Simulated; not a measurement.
**1T-NbSSe bilayer (AA) in a perpendicular field**

Wanted: the out-of-plane response of the 1T-NbSSe bilayer (AA). A positive field points along +c.

Main program and level: unnamed code; plane-wave DFT, PBE-D3(BJ), built-in PAW.

## Step 1: Set-up

The cell holds 6 atoms: 2 Se, 2 Nb and 2 S. Its edges and angles: a = 3.405 Å, b = 3.405 Å, c = 50.976 Å, α = 90.0°, β = 90.0°, γ = 120.0°. Regions: layer 1: 1T-NbSSe, 3 atoms (1 Se, 1 Nb and 1 S); layer 2: 1T-NbSSe, 3 atoms (1 Se, 1 Nb and 1 S). Vacuum lies along c.

## Step 2: Relaxing the slab

The starting cell is a guess, so the in-plane lattice and the atoms are relaxed first, with the slab cut off from its images along the normal.

input.yaml reads:

```yaml
crystal:
  lattice:
    - [3.405, 0.0, 0.0]
    - [-1.7025, 2.9488164999, 0.0]
    - [0.0, 0.0, 50.9755475356]
  atoms:
    - { symbol: Se, position: [0.6666666667, 0.3333333333, 0.4021536009] }
    - { symbol: Nb, position: [0.0, 0.0, 0.4383459151], spin: 1.0 }
    - { symbol: S, position: [0.3333333333, 0.6666666667, 0.4700836955] }
    - { symbol: Se, position: [0.6666666667, 0.3333333333, 0.5299163045] }
    - { symbol: Nb, position: [0.0, 0.0, 0.5661086187], spin: -1.0 }
    - { symbol: S, position: [0.3333333333, 0.6666666667, 0.5978463991] }
  periodic: [true, true, false]
magnetization:
  spin_polarized: true
kpoints:
  mp_grid: { grid: [12, 12, 1] }
hamiltonian:
  xc: pbe
  dispersion: d3bj
scf:
  occupations: { method: fermi_dirac, width: 0.05 }
  convergence: { dr2_threshold: 1.0e-09 }
relax:
  f_tol: 0.004
  max_steps: 90
  cell: {}
output:
  write_potential: true
  write_density: true
  volumetric_format: npy
```

The run is started by

```bash
dft run input.yaml --threads 4 --pin off --max-ram 6144MiB --backend cpu --events-out ev --progress --plain --runs-dir out
```

Numbers of over 12 decimals in the logs are rounded to 6 here.

Log:

```text
Warning: relax.cell: scf.convergence.dr2_threshold = 1e-9 eV is looser than the 1.50367460707e-10 eV advised for a relaxation that steers and ends on the stress (1e-10 eV for each atom of the cell: 6, times the square of relax.cell.stress_2d_tol = 0.05 N/m over 20.0 Å (the atoms' height at the walk's start and 5 Å past either face), 2.503e-2 GPa, over a crystal's default 0.05). What an SCF threshold leaves in a stress goes as its square root, and in the free energy as the threshold itself, and one threshold admits the most on a small cell: [figures from the program's tests cut] Set scf.convergence.dr2_threshold to 1.50367460707e-10 eV or tighter. [rest of the remark cut]
Engine: dft, x86_64-unknown-linux-gnu
Pseudopotentials: kind: paw
Pseudopotential: Se, paw, valence charge 16, recommended cutoff 420 eV (normal), Se.paw
Pseudopotential: Nb, paw, valence charge 13, recommended cutoff 420 eV (normal), Nb.paw
Pseudopotential: S, paw, valence charge 6, recommended cutoff 420 eV (normal), S.paw
Functional definition: PBE
  parameter kappa = 0.804
  parameter beta = 0.066725
  exchange = pbe_x(kappa = kappa, mu = beta*pi^2/3)
  correlation = pbe_c(beta = beta)
Crystal: 6 atoms, lattice volume = 511.831 Å³
Basis set: ecut = 420 eV, 10011 PW (Γ), exchange–correlation on 48×48×720 points (8 copies of the dense FFT grid, shifted against one another)
Bands: 44, of which v1, the nominal top of the filled ones, is band 35 counted from 1 (34 counted from 0)
Symmetry: 6 space group operations
Space group: P3m1 (ITA 156), of the structure as read, at distance tolerance 8.0e-5 Å
Magnetic group: BNS 156.49 (UNI 1279), of the structure as read, at distance tolerance 8.0e-5 Å
k-points: 19 of 144 (time reversal used)
Non-local potential: Se, projectors of the file, l = 0: 2, l = 1: 2, l = 2: 3, l = 3: 1
Non-local potential: Nb, projectors of the file, l = 0: 3, l = 1: 2, l = 2: 2, l = 3: 1
Non-local potential: S, projectors of the file, l = 0: 2, l = 1: 2, l = 2: 2
PAW form: soft (Blöchl's): semilocal exchange-correlation on the pseudo side does not see the compensation charge
PAW one-centre angular grid: Se, 590 points (default); XC on 64 Gauss nodes
PAW one-centre angular grid: Nb, 590 points (default); XC on 64 Gauss nodes
PAW one-centre angular grid: S, 110 points (default); XC on 64 Gauss nodes
Initial density: superposition of atomic densities (neutral atoms: chi_scale 0, normalization atom)
Starting moments: Σ|m| = 2 μB on 2 of 6 sites
Starting magnetic order: compensated ferrimagnet; no operation exchanges its spin sublattices
Initial wavefunctions: pseudopotential atomic-orbital guess
Functional: x = pbe(κ = 0.804, μ = 0.219515), c = pbe(β = 0.066725)
SCF iter   1: F=—  HF=-21854.872132 eV  |F-HF|=—  |Δ(HF+E_count)|=         —  Δρ=1.58e-2 (↑1.58e-2 ↓1.58e-2)  dr2=8.48e0  dr2_m=7.63e-2  M=-0.004 μB ∫|m|=1.355 μB  β_m=0.30  ethr=3.10e-3  ⟨swp⟩=13.4  Hψ=10119  notcnv=0  defer=6
Mixer restart at iter 1: flushing history
preconditioner: auto → LDOS  [metal: Δε(μ)=0.020 eV  Ē_g=7.984 eV  σ=0.050 eV  W_gap=0.10  n_scr=30 (ndim 8)  ℏωp=9.6 eV  f_vac=0.729  D(μ)=3.91/eV (n_scr^D=18)]
spin=Collinear: LDOS preconditioning applied to the charge; magnetization (m = ρ↑ − ρ↓) channel mixes plain (no charge-response kernel on spin).
SCF iter   2: F=—  HF=-21854.134760 eV  |F-HF|=—  |Δ(HF+E_count)|=   7.37e-1  Δρ=9.95e-3 (↑9.95e-3 ↓9.93e-3)  dr2=3.17e0  dr2_m=4.18e-2  M=0.000 μB ∫|m|=1.278 μB  β_m=0.50  ethr=3.10e-3  ⟨swp⟩=3.5  Hψ=3655  notcnv=0  defer=64
SCF iter   3: F=—  HF=-21854.160649 eV  |F-HF|=—  |Δ(HF+E_count)|=   2.59e-2  Δρ=2.86e-3 (↑2.86e-3 ↓2.82e-3)  dr2=9.95e-2  dr2_m=8.68e-3  M=0.007 μB ∫|m|=1.037 μB  β_m=0.64  ethr=3.10e-3  ⟨swp⟩=3.4  Hψ=3353  notcnv=0  defer=64
SCF iter   4: F=—  HF=-21854.243984 eV  |F-HF|=—  |Δ(HF+E_count)|=         —  Δρ=2.26e-3 (↑2.26e-3 ↓2.25e-3)  dr2=8.86e-3  dr2_m=2.30e-2  M=0.006 μB ∫|m|=0.510 μB  β_m=0.64  ethr=1.42e-4  ⟨swp⟩=3.5  Hψ=3850  notcnv=0  defer=72
SCF iter   5: F=—  HF=-21854.246408 eV  |F-HF|=—  |Δ(HF+E_count)|=   2.42e-3  Δρ=1.27e-3 (↑1.26e-3 ↓1.27e-3)  dr2=2.52e-4  dr2_m=7.44e-3  M=0.006 μB ∫|m|=0.351 μB  β_m=0.82  ethr=1.27e-5  ⟨swp⟩=3.0  Hψ=3438  notcnv=0  defer=72
SCF iter   6: F=—  HF=-21854.250054 eV  |F-HF|=—  |Δ(HF+E_count)|=   3.65e-3  Δρ=3.34e-4 (↑3.34e-4 ↓3.25e-4)  dr2=3.51e-4  dr2_m=4.65e-4  M=0.003 μB ∫|m|=0.110 μB  β_m=0.85  ethr=3.60e-7  ⟨swp⟩=5.4  Hψ=5454  notcnv=0  defer=72
SCF iter   7: F=—  HF=-21854.250498 eV  |F-HF|=—  |Δ(HF+E_count)|=   4.44e-4  Δρ=1.20e-4 (↑1.20e-4 ↓1.14e-4)  dr2=2.54e-5  dr2_m=6.13e-5  M=0.001 μB ∫|m|=0.040 μB  β_m=0.92  ethr=3.60e-7  ⟨swp⟩=2.7  Hψ=3316  notcnv=0  defer=72
SCF iter   8: F=—  HF=-21854.250584 eV  |F-HF|=—  |Δ(HF+E_count)|=   8.58e-5  Δρ=2.38e-5 (↑2.27e-5 ↓2.38e-5)  dr2=9.72e-6  dr2_m=1.02e-6  M=0.000 μB ∫|m|=0.002 μB  β_m=0.83  ethr=3.63e-8  ⟨swp⟩=4.1  Hψ=4354  notcnv=0  defer=72
SCF iter   9: F=—  HF=-21854.250584 eV  |F-HF|=—  |Δ(HF+E_count)|=   2.85e-7  Δρ=1.15e-5 (↑1.15e-5 ↓1.10e-5)  dr2=5.91e-7  dr2_m=4.89e-7  M=0.000 μB ∫|m|=0.002 μB  β_m=0.86  ethr=1.39e-8  ⟨swp⟩=3.0  Hψ=3595  notcnv=0  defer=72
SCF iter  10: F=—  HF=-21854.250584 eV  |F-HF|=—  |Δ(HF+E_count)|=   6.96e-7  Δρ=3.10e-6 (↑2.94e-6 ↓3.10e-6)  dr2=4.98e-8  dr2_m=3.46e-8  M=0.000 μB ∫|m|=0.000 μB  β_m=0.88  ethr=8.44e-10  ⟨swp⟩=3.4  Hψ=3804  notcnv=0  defer=72
SCF iter  11: F=—  HF=-21854.250584 eV  |F-HF|=—  |Δ(HF+E_count)|=   9.49e-8  Δρ=7.66e-7 (↑7.03e-7 ↓7.66e-7)  dr2=5.93e-9  dr2_m=1.87e-9  M=0.000 μB ∫|m|=0.000 μB  β_m=0.85  ethr=7.12e-11  ⟨swp⟩=3.8  Hψ=3992  notcnv=0  defer=72
SCF iter  12: F=—  HF=-21854.250584 eV  |F-HF|=—  |Δ(HF+E_count)|=   1.20e-8  Δρ=3.09e-7 (↑3.09e-7 ↓2.71e-7)  dr2=1.95e-9  dr2_m=1.61e-10  M=0.000 μB ∫|m|=0.000 μB  β_m=0.74  ethr=8.47e-12  ⟨swp⟩=3.6  Hψ=4056  notcnv=0  defer=72
SCF iter  13: F=-21854.250584 eV  HF=-21854.250584 eV  |F-HF|=1.23e-9  |Δ(HF+E_count)|=   3.72e-9  Δρ=6.00e-8 (↑6.00e-8 ↓5.31e-8)  dr2=2.12e-11  dr2_m=1.02e-11  M=0.000 μB ∫|m|=0.000 μB  ethr=1.43e-12  ⟨swp⟩=8.0  Hψ=12074  notcnv=0
WARN: the starting moments were not kept: the SCF closed with an absolute magnetisation of 9.3e-6 μB, where they sum to 2 μB in size (2 sites). That is at most 0.1 of that sum. Measured as dr2_m measures the in/out step, that magnetisation stands 7.2e-12 eV from none, at or under the dr2_threshold of 1.0e-9 eV: it is no larger than a step whose dr2_m would equal this threshold. The system may hold no moment; this SCF [...]
SCF 1 converged in 13 iterations: F = -21854.250584 eV  dr2 = 2.12e-11
[...]
relax step   4: F+E_penalty+E_count = -21854.67333399 eV  Δ(F+E_penalty+E_count) = -2.459e-2 eV  max|allowed force component| = 1.566e-1 eV/Å  Δτ_max = 0.1912 Å  P = +0.049 N/m  Ω = 502.626 Å³  energy of the carried Pulay correction = +1.953e-4 eV  fix = [c, alpha, beta]  reactions: c +0.000 N/m  (12 SCF iters, accepted)
[...]
relax step   5: F+E_penalty+E_count = -21854.67563614 eV  Δ(F+E_penalty+E_count) = -2.302e-3 eV  max|allowed force component| = 2.313e-2 eV/Å  Δτ_max = 0.0559 Å  P = -0.023 N/m  Ω = 504.391 Å³  energy of the carried Pulay correction = +1.576e-4 eV  fix = [c, alpha, beta]  reactions: c -0.000 N/m  (10 SCF iters, accepted)
[...]
relax step   6: F+E_penalty+E_count = -21854.67608756 eV  Δ(F+E_penalty+E_count) = -4.514e-4 eV  max|allowed force component| = 3.357e-2 eV/Å  Δτ_max = 0.0211 Å  P = -0.043 N/m  Ω = 504.285 Å³  energy of the carried Pulay correction = +1.599e-4 eV  fix = [c, alpha, beta]  reactions: c -0.000 N/m  (9 SCF iters, accepted)
[...]
relax step   7: F+E_penalty+E_count = -21854.67614027 eV  Δ(F+E_penalty+E_count) = -5.271e-5 eV  max|allowed force component| = 1.095e-3 eV/Å  Δτ_max = 0.0014 Å  P = +0.005 N/m  Ω = 504.258 Å³  energy of the carried Pulay correction = +1.605e-4 eV  fix = [c, alpha, beta]  reactions: c +0.000 N/m  (7 SCF iters, accepted)
Initial wavefunctions: pseudopotential atomic-orbital guess (no wavefunctions were taken with the density)
iter 1 solved again at ethr=6.84e-8 eV; its pass at ethr=3.10e-3 eV (dr2=4.79e-5 eV) is discarded
SCF iter   1: F=—  HF=-21854.676091 eV  |F-HF|=—  |Δ(HF+E_count)|=         —  Δρ=4.15e-6 (↑4.15e-6 ↓4.15e-6)  dr2=6.23e-8  dr2_m=1.11e-12  M=0.000 μB ∫|m|=0.000 μB  β_m=0.65  ethr=6.84e-8  ⟨swp⟩=6.6  Hψ=18538  notcnv=0
spin=Collinear: LDOS preconditioning applied to the charge; magnetization (m = ρ↑ − ρ↓) channel mixes plain (no charge-response kernel on spin).
SCF iter   2: F=—  HF=-21854.675957 eV  |F-HF|=—  |Δ(HF+E_count)|=   1.34e-4  Δρ=1.38e-6 (↑1.38e-6 ↓1.38e-6)  dr2=7.65e-9  dr2_m=2.68e-13  M=0.000 μB ∫|m|=0.000 μB  β_m=0.52  ethr=8.91e-11  ⟨swp⟩=4.6  Hψ=4903  notcnv=0
SCF iter   3: F=—  HF=-21854.675957 eV  |F-HF|=—  |Δ(HF+E_count)|=   1.32e-8  Δρ=5.15e-7 (↑5.15e-7 ↓5.15e-7)  dr2=7.58e-10  dr2_m=8.18e-14  M=0.000 μB ∫|m|=0.000 μB  β_m=0.59  ethr=1.09e-11  ⟨swp⟩=3.7  Hψ=3661  notcnv=0
SCF iter   4: F=-21854.675957 eV  HF=-21854.675957 eV  |F-HF|=1.48e-9  |Δ(HF+E_count)|=   5.82e-9  Δρ=1.08e-7 (↑1.08e-7 ↓1.08e-7)  dr2=1.55e-10  dr2_m=1.34e-14  M=0.000 μB ∫|m|=0.000 μB  ethr=1.08e-12  ⟨swp⟩=13.4  Hψ=13355  notcnv=0
the starting moments were not kept: the SCF closed with an absolute magnetisation of 6.3e-7 μB, where they sum to 2 μB in size (2 sites). That is at most 0.1 of that sum. Measured as dr2_m measures the in/out step, that magnetisation stands 2.7e-14 eV from none, at or under the dr2_threshold of 1.0e-9 eV: it is no larger than a step whose dr2_m would equal this threshold.
SCF 8 converged in 4 iterations: F = -21854.675957 eV  dr2 = 1.55e-10
relax step   8: F+E_penalty+E_count = -21854.67595689 eV  Δ(F+E_penalty+E_count) = +1.834e-4 eV  max|allowed force component| = 1.111e-3 eV/Å  Δτ_max = 0.0000 Å  P = +0.008 N/m  Ω = 504.258 Å³  fix = [c, alpha, beta]  reactions: c +0.000 N/m  stress off target by 7.50e-3 N/m on what of the cell is left free  SCF on the basis re-selected at this cell (its energy is not comparable with the rows above)  (4 SCF iters)
basis re-selected at this cell: Δ(F+E_penalty+E_count) = +1.834e-4 eV, ΔP = +0.002 N/m vs the last step (what re-selecting the basis moved, of the pressure what is left beyond the Pulay correction that the steps carried, after the strain that the cell walked since its last selection, with what the two solves' SCF thresholds leave and, on support functions, any second-order correction that the steps lacked; it is no m [...]
WARN: The input density's exchange-correlation potential varies sharply where the density is thin. Do not read a vacuum level from v_tot or v_xc, or from such a field of the output density. On a cell that repeats whose density bears no net charge and no dipole along the vacuum's axis use v_es (v_loc + v_h of the components); under efield.dipole_correction with no amplitude use v_es + v_field, which holds any external [...]
SCF converged after 4 iterations
Magnetization: 0.0000 μB (35.0000 up, 35.0000 down)
Absolute magnetization: 0.0000 μB (∫|ρ↑−ρ↓|, with the PAW one-centre terms)
Spin contamination: 0.0000 ħ² per cell (⟨S²⟩ above its minimum at these occupations)
Per-site moments (μB) at R_I (Å): [(-3.534439940433462e-8, 1.075310), (1.5357466691745302e-7, 1.017859), (1.2248384065368876e-9, 1.017859), (2.4544682761662664e-8, 1.071450), (-1.444382096571897e-7, 1.020516), (1.760679115687005e-8, 1.020516)]
Free energy (F): -21854.675957 eV
Harris-Foulkes:  -21854.675957 eV  (|F-HF|=1.48e-9)
Internal energy: -21854.640649 eV  (E = F + TS)
E sigma→0 (E₀):  -21854.658303 eV
Entropy (-TS):   -0.035308 eV (-5.885 meV/atom)
Fermi energy:    -5.136540 eV
--- Per-component energies (eV) ---
  E_band       = -2102.786054
  E_kinetic    = 1240.113015
  E_local      = -411028.532873  (includes V_loc(G=0)·N_el)
  E_nonlocal   = -897.014762
  E_hartree    = 204583.580380
  E_xc         = -754.980621
  E_vxc        = -798.836103  (∫ρ·V_xc dr)
  E_paw        = -11169.081140  (= ΣΔE_a)
  E_vpaw       = 214.327269  (= ΣTr[D̂ρ^β])
  E_aug_tail   = -0.001155  (compensation charges beyond the density's cutoff)
  E_ewald      = 196173.618227
  E_disp       = -2.341720  (pairwise vdW)
  E_smearing   = -0.035308  (= −TS)
  E_closure    = 0.000000  (closes the sum)
  Σ components = -21854.675957   (vs F -21854.675957, Δ=0.00e0)
--- Forces (eV/Å), atoms counted from 1 ---
  atom   1  Se    -0.00000000     0.00000000     0.00040711
  atom   2  Nb     0.00000000    -0.00000000    -0.00042361
  atom   3  S      0.00000000    -0.00000000    -0.00013761
  atom   4  Se    -0.00000000     0.00000000    -0.00057616
  atom   5  Nb     0.00000000    -0.00000000     0.00111019
  atom   6  S      0.00000000    -0.00000000    -0.00038306
  max |Σ_I F_I| component: 3.15e-6 eV/Å
--- 2D stress c σ (N/m, compression-positive) ---
        0.007501       0.000000       0.000000
        0.000000       0.007501       0.000000
        0.000000       0.000000       0.000000
  P = ½ c Tr σ = 0.0075 N/m
--- Band table (eV; the first three rows and the last of 38) ---
  k-point 0 ↑: bands = [... 31 lower, -5.1850, -5.0864, -5.0839, -5.0839, -5.0394, -5.0394, -4.9917, -4.9917, ... 5 higher]
  k-point 1 ↑: bands = [... 31 lower, -6.0158, -5.7646, -5.6574, -5.1137, -4.8897, -4.5023, -4.4673, -4.4077, ... 5 higher]
  k-point 2 ↑: bands = [... 31 lower, -6.4915, -6.2699, -6.1471, -5.2988, -5.1006, -4.2301, -3.9801, -3.8936, ... 5 higher]
  k-point 18 ↓: bands = [... 31 lower, -8.3064, -8.2933, -8.0232, -4.0334, -3.9913, -3.6537, -3.6355, -3.6099, ... 5 higher]
  the weakly bound empty levels are not read free of the cell's end (no_gap_told)
--- Relaxed structure (7 steps of the walk, 7 accepted, 1 SCFs on fresh bases) ---
  F+E_penalty+E_count = -21854.67595689 eV   max|allowed force component| = 1.111e-3 eV/Å   (the final SCF, on the basis selected at the relaxed cell)
  cell:  # Å, volume = 504.2580 Å³
    - [3.379716, -1.871427087947497e-18, 0]
    - [-1.689858, 2.926920, 0]
    - [0, 0, 50.9755475356]
  atoms:
    - { symbol: Se, position: [0.666667, 0.333333, 0.410025] }
    - { symbol: Nb, position: [0, 0, 0.443934] }
    - { symbol: S, position: [0.333333, 0.666667, 0.473564] }
    - { symbol: Se, position: [0.666667, 0.333333, 0.526610] }
    - { symbol: Nb, position: [0, 0, 0.560243] }
    - { symbol: S, position: [0.333333, 0.666667, 0.590078] }
```

Run time: 1.9 min. Hardware: 4 threads of AMD EPYC 9R14 (Zen 4), shared host; peak memory 1.4 GiB.

Relaxation path:

```csv
step,energy less that of the first step (eV),largest force component (eV/Å),volume (Å³)
1,0.0000,1.4806,511.83
2,-0.2306,1.4469,504.49
3,-0.3982,0.1315,505.37
4,-0.4227,0.1566,502.63
5,-0.4251,0.0231,504.39
6,-0.4255,0.0336,504.28
7,-0.4256,0.0011,504.26
8*,-0.4254,0.0011,504.26
```

Relaxation steps marked * repeat the geometry before them on a plane-wave basis chosen anew for their cell, so energy and pressure can jump there.

The run keeps the 6 symmetry operations that it works with, so distortions that break them were not tested.

```csv
cell as run,before,after,change
a (Å),3.405,3.380,-0.7 %
b (Å),3.405,3.380,-0.7 %
```

The atoms that moved most (Å, along periodic axes as changes of fractional coordinates times the final cell, across vacuum about the mean position):

```csv
atom,dx,dy,dz,length
Se1,0.000,0.000,0.401,0.401
S6,0.000,0.000,-0.396,0.396
Nb5,0.000,0.000,-0.299,0.299
Nb2,0.000,0.000,0.285,0.285
S3,0.000,0.000,0.177,0.177
Se4,0.000,0.000,-0.169,0.169
```

The relaxed structure:

```cif
data_structure
_symmetry_space_group_name_H-M 'P 1'
_symmetry_Int_Tables_number 1
_cell_length_a 3.3797
_cell_length_b 3.3797
_cell_length_c 50.9755
_cell_angle_alpha 90.000
_cell_angle_beta 90.000
_cell_angle_gamma 120.000
_cell_volume 504.26
loop_
_atom_site_label
_atom_site_type_symbol
_atom_site_fract_x
_atom_site_fract_y
_atom_site_fract_z
_atom_site_occupancy
Se1 Se 0.66667 0.33333 0.41002 1
Nb2 Nb 0.00000 0.00000 0.44393 1
S3 S 0.33333 0.66667 0.47356 1
Se4 Se 0.66667 0.33333 0.52661 1
Nb5 Nb 0.00000 0.00000 0.56024 1
S6 S 0.33333 0.66667 0.59008 1
```

Numbers from this step:

```
energy at zero smearing : -21854.6583 eV
```

The lattice constant a goes from 3.405 to 3.380 Å.

[end of part 1 of 3]

[Logs are printed without paths, hosts, clocks, repeated set-up lines and the standing remarks that a program may print on its own settings, such as how far it seeks lower states.]

[Hosts, paths, dates, database ids (printed as entryN), source tags and the programs' standing remarks are cut or masked in the printed files.]

[Maps of the electrostatic potential energy from the program leave out the sawtooth potential of an applied field or a dipole correction, so their vacuum need not be flat; planar profiles and work functions include it.]
